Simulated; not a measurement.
## GeCl2 (model cell, started as CdI2 type): phonon inputs changed

Wanted: the effect of changed and faulty phonon settings on GeCl2 (model cell, started as CdI2 type).

Program: an electronic-structure code. Level of theory: DFT PBEsol, scalar-relativistic, plane waves, PAW. Results are calculated unless marked as measured.

The structure was built from a prototype and need not be the compound's stable phase.

**1. The structure**

The structure is trigonal, space group P-3m1 (No. 164). Conventional cell: a = 3.852 Å, b = 3.852 Å, c = 6.294 Å, α = 90.00°, β = 90.00°, γ = 120.00°. Ge has 6 Cl at 2.66 Å nearest. Nearest to Cl lie 3 Ge at 2.66 Å. Farther neighbours and most contacts between anions are not listed.

As a file:

```cif
data_structure
_symmetry_space_group_name_H-M 'P 1'
_symmetry_Int_Tables_number 1
_cell_length_a 3.8520
_cell_length_b 3.8520
_cell_length_c 6.2937
_cell_angle_alpha 90.000
_cell_angle_beta 90.000
_cell_angle_gamma 120.000
_cell_volume 80.87
loop_
_atom_site_label
_atom_site_type_symbol
_atom_site_fract_x
_atom_site_fract_y
_atom_site_fract_z
_atom_site_occupancy
Ge1 Ge 0.00000 0.00000 0.00000 1
Cl2 Cl 0.33333 0.66667 0.23315 1
Cl3 Cl 0.66667 0.33333 0.76685 1
```

**2. Zone-centre response**

The cell comes from relaxations at this level that are not shown. The zone centre comes first: it holds the modes that light can see, as far as symmetry allows. The response to a homogeneous field gives the Born charges and the dielectric tensor, and its change with displacement the Raman tensors.

The input, input.yaml:

```yaml
crystal:
  lattice:
    - [3.8520090793, 0.0, 0.0]
    - [-1.9260045396, 3.3359377183, 0.0]
    - [0.0, 0.0, 6.293730571]
  atoms:
    - { symbol: Ge, position: [0.0, 0.0, 0.0] }
    - { symbol: Cl, position: [0.3333333333, 0.6666666667, 0.2331499214] }
    - { symbol: Cl, position: [0.6666666667, 0.3333333333, 0.7668500786] }
kpoints:
  mp_grid: { grid: [9, 9, 4] }
hamiltonian:
  xc: pbesol
scf:
  occupations: { method: fixed }
output:
  eigenvalues: true
phonons:
  method: dfpt
  dielectric: true
  rigid_motions: translations
  raman: true
```

The run is started by

```sh
$ dft run input.yaml --threads 4 --pin off --max-ram 7168MiB --backend cpu --events-out ev --progress --plain --runs-dir out
```

Numbers of over 12 decimals in the logs are rounded to 6 here.

The program printed:

```text
Engine: dft, aarch64-unknown-linux-gnu
Pseudopotentials: kind: paw
Pseudopotential: Ge, paw, valence charge 14, recommended cutoff 420 eV (normal), Ge.paw
Pseudopotential: Cl, paw, valence charge 7, recommended cutoff 420 eV (normal), Cl.paw
Functional definition: PBEsol
  exchange = pbesol_x
  correlation = pbesol_c
Crystal: 3 atoms, lattice volume = 80.875 Å³
Basis set: ecut = 420 eV, 1581 PW (Γ), exchange–correlation on 54×54×90 points (8 copies of the dense FFT grid, shifted against one another)
Bands: 18, of which v1, the nominal top of the filled ones, is band 14 counted from 1 (13 counted from 0)
Symmetry: 12 space group operations
k-points: 95 of 324 (irreducible under 2 space group operations, time reversal used)
Non-local potential: Ge, projectors of the file, l = 0: 2, l = 1: 2, l = 2: 3, l = 3: 1
Non-local potential: Cl, projectors of the file, l = 0: 2, l = 1: 2, l = 2: 2
PAW form: soft (Blöchl's): semilocal exchange-correlation on the pseudo side does not see the compensation charge
PAW frozen core: Ge, regenerated for the run's functional, and the local potential with it (the file was generated under x = pbe(κ = 0.804, μ = 0.219515), c = pbe(β = 0.066725))
PAW frozen core: Cl, regenerated for the run's functional, and the local potential with it (the file was generated under x = pbe(κ = 0.804, μ = 0.219515), c = pbe(β = 0.066725))
PAW one-centre angular grid: Ge, 590 points (default); XC on 64 Gauss nodes
PAW one-centre angular grid: Cl, 110 points (default); XC on 64 Gauss nodes
Initial density: superposition of atomic densities (neutral atoms: chi_scale 0, normalization atom), corrected by the library's trained network
Initial wavefunctions: pseudopotential atomic-orbital guess
Functional: x = pbesol(κ = 0.804, μ = 0.123457), c = pbesol(β = 0.046)
SCF iter   1: F=—  HF=-6377.374091 eV  |F-HF|=—  |Δ(HF+E_count)|=         —  Δρ=3.34e-3  dr2=1.51e-2  ethr=1.77e-3  ⟨swp⟩=4.4  Hψ=7225  notcnv=0  defer=96
preconditioner: auto → Resta (q_TF=auto, 2.286 Å⁻¹)  ε∞=3.8  [insulator: Δε(μ)=2.298 eV  Ē_g=10.533 eV  n_scr=22 (ndim 8)  ℏωp=17.5 eV  f_vac=0.151  ε∞_Penn≈3.8]
SCF iter   2: F=—  HF=-6377.369090 eV  |F-HF|=—  |Δ(HF+E_count)|=   5.00e-3  Δρ=1.20e-3  dr2=1.45e-3  ethr=5.40e-5  ⟨swp⟩=2.3  Hψ=3238  notcnv=0  defer=187
SCF iter   3: F=—  HF=-6377.369095 eV  |F-HF|=—  |Δ(HF+E_count)|=   4.36e-6  Δρ=3.80e-4  dr2=9.40e-5  ethr=5.19e-6  ⟨swp⟩=3.0  Hψ=3233  notcnv=0  defer=187
SCF iter   4: F=—  HF=-6377.369179 eV  |F-HF|=—  |Δ(HF+E_count)|=   8.41e-5  Δρ=1.50e-4  dr2=1.84e-5  ethr=3.36e-7  ⟨swp⟩=2.0  Hψ=3037  notcnv=0  defer=151
SCF iter   5: F=—  HF=-6377.369193 eV  |F-HF|=—  |Δ(HF+E_count)|=   1.37e-5  Δρ=4.41e-5  dr2=2.86e-6  ethr=6.56e-8  ⟨swp⟩=2.0  Hψ=3037  notcnv=0  defer=26
SCF iter   6: F=—  HF=-6377.369199 eV  |F-HF|=—  |Δ(HF+E_count)|=   6.70e-6  Δρ=2.04e-5  dr2=5.48e-7  ethr=1.02e-8  ⟨swp⟩=3.0  Hψ=3069  notcnv=0  defer=23
SCF iter   7: F=—  HF=-6377.369199 eV  |F-HF|=—  |Δ(HF+E_count)|=   9.30e-8  Δρ=4.49e-6  dr2=2.85e-8  ethr=1.96e-9  ⟨swp⟩=2.6  Hψ=2727  notcnv=0  defer=30
SCF iter   8: F=—  HF=-6377.369199 eV  |F-HF|=—  |Δ(HF+E_count)|=   6.51e-8  Δρ=1.42e-6  dr2=2.81e-9  ethr=1.02e-10  ⟨swp⟩=2.9  Hψ=2993  notcnv=0  defer=34
SCF iter   9: F=-6377.369199 eV  HF=-6377.369199 eV  |F-HF|=9.82e-11  |Δ(HF+E_count)|=   5.18e-9  Δρ=2.63e-7  dr2=9.06e-11  ethr=1.00e-12  ⟨swp⟩=7.5  Hψ=11543  notcnv=0
SCF 1 converged in 9 iterations: F = -6377.369199 eV  dr2 = 9.06e-11
  greatest PAW one-centre occupation: 0.999 electrons in one spin orbital (limit 2), on the Ge atom at site 0 (counted from 0), in its partial waves of l = 2
NSCF: frozen V_eff on 4 k-points
DFPT response loops at Γ: preconditioner auto → none (the input reference at scf.mixing.eps_inf says where Resta's filter doesn't serve); β = 0.50; Broyden in place of MSR1
── the response to a field inside a basis, on 10×10×6 k-points: an SCF that follows is theirs, and a resumed run solves both again ──
Bands: 15, of which v1, the nominal top of the filled ones, is band 14 counted from 1 (13 counted from 0)
k-points: 165 of 600 (irreducible under 4 space group operations)
Initial density: handed on by an earlier stage of this run
Initial wavefunctions: pseudopotential atomic-orbital guess (no wavefunctions were taken with the density)
Eigensolver: Dense (165 Hₖ)
SCF iter   1: F=—  HF=-6377.365490 eV  |F-HF|=—  |Δ(HF+E_count)|=         —  Δρ=1.19e-4  dr2=2.21e-6  ethr=1.00e-1
preconditioner: auto → Resta (q_TF=auto, 2.286 Å⁻¹)  ε∞=4.6  [insulator: Δε(μ)=2.477 eV  Ē_g=9.176 eV  n_scr=22 (ndim 8)  ℏωp=17.5 eV  f_vac=0.151  ε∞_Penn≈4.6]
SCF iter   2: F=—  HF=-6377.365489 eV  |F-HF|=—  |Δ(HF+E_count)|=   5.57e-7  Δρ=8.07e-5  dr2=1.75e-6  ethr=7.88e-9
SCF iter   3: F=—  HF=-6377.365490 eV  |F-HF|=—  |Δ(HF+E_count)|=   4.06e-7  Δρ=2.37e-5  dr2=1.38e-7  ethr=6.25e-9
SCF iter   4: F=—  HF=-6377.365490 eV  |F-HF|=—  |Δ(HF+E_count)|=   5.93e-8  Δρ=2.32e-6  dr2=3.14e-9  ethr=4.95e-10
SCF iter   5: F=—  HF=-6377.365490 eV  |F-HF|=—  |Δ(HF+E_count)|=   3.76e-9  Δρ=5.21e-7  dr2=3.51e-10  ethr=1.12e-11
SCF iter   6: F=-6377.365490 eV  HF=-6377.365490 eV  |F-HF|=6.64e-11  |Δ(HF+E_count)|=  1.62e-10  Δρ=1.74e-7  dr2=4.29e-11  ethr=1.25e-12
SCF 1 converged in 6 iterations: F = -6377.365490 eV  dr2 = 4.29e-11
DFPT response loops at Γ: mixed as the last ones told, above
DFPT response loops at Γ: mixed as the last ones told, above
SCF converged after 9 iterations
Free energy (F): -6377.369199 eV
Harris-Foulkes:  -6377.369199 eV  (|F-HF|=9.82e-11)
Internal energy: -6377.369199 eV  (E = F + TS)
E sigma→0 (E₀):  -6377.369199 eV
Fermi energy:    2.767099 eV
--- Per-component energies (eV) ---
  E_band       = -261.653445
  E_kinetic    = 428.578237
  E_local      = -3634.274988  (includes V_loc(G=0)·N_el)
  E_nonlocal   = 470.895185
  E_hartree    = 1535.241193
  E_xc         = -285.493764
  E_vxc        = -305.206586  (∫ρ·V_xc dr)
  E_paw        = -3254.090505  (= ΣΔE_a)
  E_vpaw       = -292.128081  (= ΣTr[D̂ρ^β])
  E_aug_tail   = 0.000513  (compensation charges beyond the density's cutoff)
  E_ewald      = -1639.299870
  E_core_change = 1.074800  (= ΣΔE_core)
  E_smearing   = -0.000000  (= −TS)
  E_closure    = 0.000000  (closes the sum)
  Σ components = -6377.369199   (vs F -6377.369199, Δ=0.00e0)
--- Band table (eV; the first three rows and the last of 95) ---
  k-point 0: bands = [... 10 lower, 0.7727, 0.7727, 1.1011, 1.7132, 5.2540, 6.7128, 6.7128, 10.2893]
  k-point 1: bands = [... 10 lower, 0.7036, 0.7992, 0.7992, 2.1187, 5.1882, 6.6791, 6.6791, 10.6028]
  k-point 2: bands = [... 10 lower, 0.6902, 0.8172, 0.8172, 2.3716, 5.1193, 6.6461, 6.6461, 11.1605]
  k-point 94: bands = [... 10 lower, -0.1712, 0.6665, 0.8688, 2.6187, 6.7614, 7.1432, 7.5295, 10.5727]
--- Phonons (Γ-DFPT): 4 representative perturbations + reference, on 95 of 324 k-points (Σ response iterations 14) ---
  k mesh reduced under 2 symmetry operations, with k and −k counted as one. Each operation leaves every solved perturbation unchanged. A smaller set is not considered because the run solves the response to a homogeneous field
  ASR residual: 2.060e-4 → 0.000e0 eV/Å²; symmetrization residual: 8.946e-6 eV/Å²
  ASR residual per site (eV/Å²): 1.34e-4 2.06e-4 2.06e-4
  Γ frequencies (cm⁻¹): 0.00 0.00 0.00 51.58 51.58 159.07 159.07 197.11 238.61
  ε∞ (high-frequency dielectric tensor):
        5.169115    -0.000000     0.000000
        0.000000     5.169115     0.000000
        0.000000     0.000000     3.074953
  ε⁰ (static dielectric tensor: ions relaxed, cell fixed):
      120.068260    -0.000000     0.000000
       -0.000000   120.068260     0.000000
        0.000000     0.000000     3.613762
  ε⁰ − ε∞ (ionic part):
      114.899144    -0.000000     0.000000
       -0.000000   114.899144     0.000000
        0.000000     0.000000     0.538810
  softest optical mode at Γ: 51.58 cm⁻¹; the repairs (sum rule, projections) moved no ω² at Γ by more than (1.48 cm⁻¹)²
  Born effective charges Z* (e; rows j = field, columns β = displacement):
    site 0:
         4.24559   -0.00000    0.00000
         0.00000    4.24559    0.00000
         0.00000    0.00000    1.34499
    site 1:
        -2.12279    0.00000   -0.00000
        -0.00000   -2.12279   -0.00000
        -0.00000   -0.00000   -0.67250
    site 2:
        -2.12279    0.00000   -0.00000
        -0.00000   -2.12279   -0.00000
        -0.00000   -0.00000   -0.67250
  Z* charge neutrality: 7.177e-4 e pre-enforcement
  solved inside a basis spanned on kpoints, on 10×10×6 k-points: ε∞ is read to err by 1.3e-2, Z* by 1.5e-2 e (field_mesh: kpoints solves on kpoints); Z* is corrected for what the basis lacks
  Raman tensors (in the event stream and the table raman_tensors.tsv): an entry may err by 1.8e-2 Å², one of the second-order susceptibility by 8.8e-21 pm/V (basis, points and sum rule); their sum over the sites missed zero by 1.776e-15 Å² ahead of its enforcement
  optical modes at Γ without the LO–TO term, one row a degenerate level:
      ω (cm⁻¹)  modes    IR ((D/Å)²/amu)  static Raman (Å⁴/amu)  depolarisation
         51.58      2            23.1819                 0.0000               —
        159.07      2             0.0000                16.8833           0.750
        197.11      1             0.0000                57.3696           0.215
        238.61      1             1.1633                 0.0000               —
  optical modes at Γ + LO–TO along q̂ = [1.0000, 0.0000, 0.0000]:
      ω (cm⁻¹)  modes    IR ((D/Å)²/amu)  static Raman (Å⁴/amu)  depolarisation
         51.58      1            11.5909                 0.0000               —
        159.07      2             0.0000                16.8833           0.750
        197.11      1             0.0000                57.3696           0.215
        238.61      1             1.1633                 0.0000               —
        248.59      1            11.5909                 0.0000               —
  optical modes at Γ + LO–TO along q̂ = [0.0000, 1.0000, 0.0000]:
      ω (cm⁻¹)  modes    IR ((D/Å)²/amu)  static Raman (Å⁴/amu)  depolarisation
         51.58      1            11.5909                 0.0000               —
        159.07      2             0.0000                16.8833           0.750
        197.11      1             0.0000                57.3696           0.215
        238.61      1             1.1633                 0.0000               —
        248.59      1            11.5909                 0.0000               —
  optical modes at Γ + LO–TO along q̂ = [0.0000, 0.0000, 1.0000]:
      ω (cm⁻¹)  modes    IR ((D/Å)²/amu)  static Raman (Å⁴/amu)  depolarisation
         51.58      2            23.1819                 0.0000               —
        159.07      2             0.0000                16.8833           0.750
        197.11      1             0.0000                57.3696           0.215
        258.68      1             1.1633                 0.0000               —
```

The job ended after 5.1 min (4 threads of Arm Neoverse V1, shared host; peak memory 1.9 GiB).

In the SCF lines HF is the Harris–Foulkes energy and dr2 the Hartree energy of the density residual, in eV; the loop may stop once dr2 is under the threshold and the program's other checks hold. Hψ counts applications of the Hamiltonian.

Numbers from this step:

| Item | Value |
| --- | --- |
| gap on the k-mesh | 2.352 eV |
| volume per atom | 26.96 Å³ |
| sum-rule residual before enforcement | 2.06e-4 eV/Å² |
| miss of the charge sum rule | 7.18e-4 e |
| estimated error of the dielectric tensor | 0.01334 |
| estimated error of the Born charges | 0.01485 e |
| point group | -3m |
| highest optical mode at the zone centre (no LO-TO term) | 238.6 cm⁻¹ |
| lowest optical zone-centre mode | 51.58 cm⁻¹ |
| mean high-frequency dielectric constant | 4.471 |
| largest Born charge (third of the trace) | 3.279 e |
| mean static dielectric constant | 81.25 |
| top of the zone-centre spectrum with the field | 258.7 cm⁻¹ |

Without the LO-TO term. Patterns of degenerate modes are one choice out of their space. Modes at Γ, with each element's share of the kinetic energy:

| mode | frequency (cm⁻¹) | symmetry | Ge % | Cl % |
| --- | --- | --- | --- | --- |
| 1 | 0.0 | acoustic | 51 | 49 |
| 2 | 0.0 | acoustic | 51 | 49 |
| 3 | 0.0 | acoustic | 51 | 49 |
| 4 | 51.6 | Eu | 49 | 51 |
| 5 | 51.6 | Eu | 49 | 51 |
| 6 | 159.1 | Eg | 0 | 100 |
| 7 | 159.1 | Eg | 0 | 100 |
| 8 | 197.1 | A1g | 0 | 100 |
| 9 | 238.6 | A2u | 49 | 51 |

Displacements in mode 4 (51.6 cm⁻¹), the largest set to 1:
```
Ge1  0.17  0.98  0.00
Cl2 -0.18 -1.00  0.00
Cl3 -0.18 -1.00  0.00
```

Displacements in mode 9 (238.6 cm⁻¹), the largest set to 1:
```
Ge1  0.00  0.00  0.98
Cl2  0.00  0.00 -1.00
Cl3  0.00  0.00 -1.00
```

Before it was imposed, the acoustic sum rule was missed by 2.1e-4 eV/Å² and the charge sum rule by 7.2e-4 e. Small misses are needed for a sound result but don't prove that mesh and cutoff are converged. The lowest optical mode is real, 51.6 cm⁻¹.

(Continued in part 2 of 3.)

[Logs are printed without paths, hosts, clocks, repeated set-up lines and the standing remarks that a program may print on its own settings, such as how far it seeks lower states.]

[Hosts, paths, dates, database ids (printed as entryN), source tags and the programs' standing remarks are cut or masked in the printed files.]
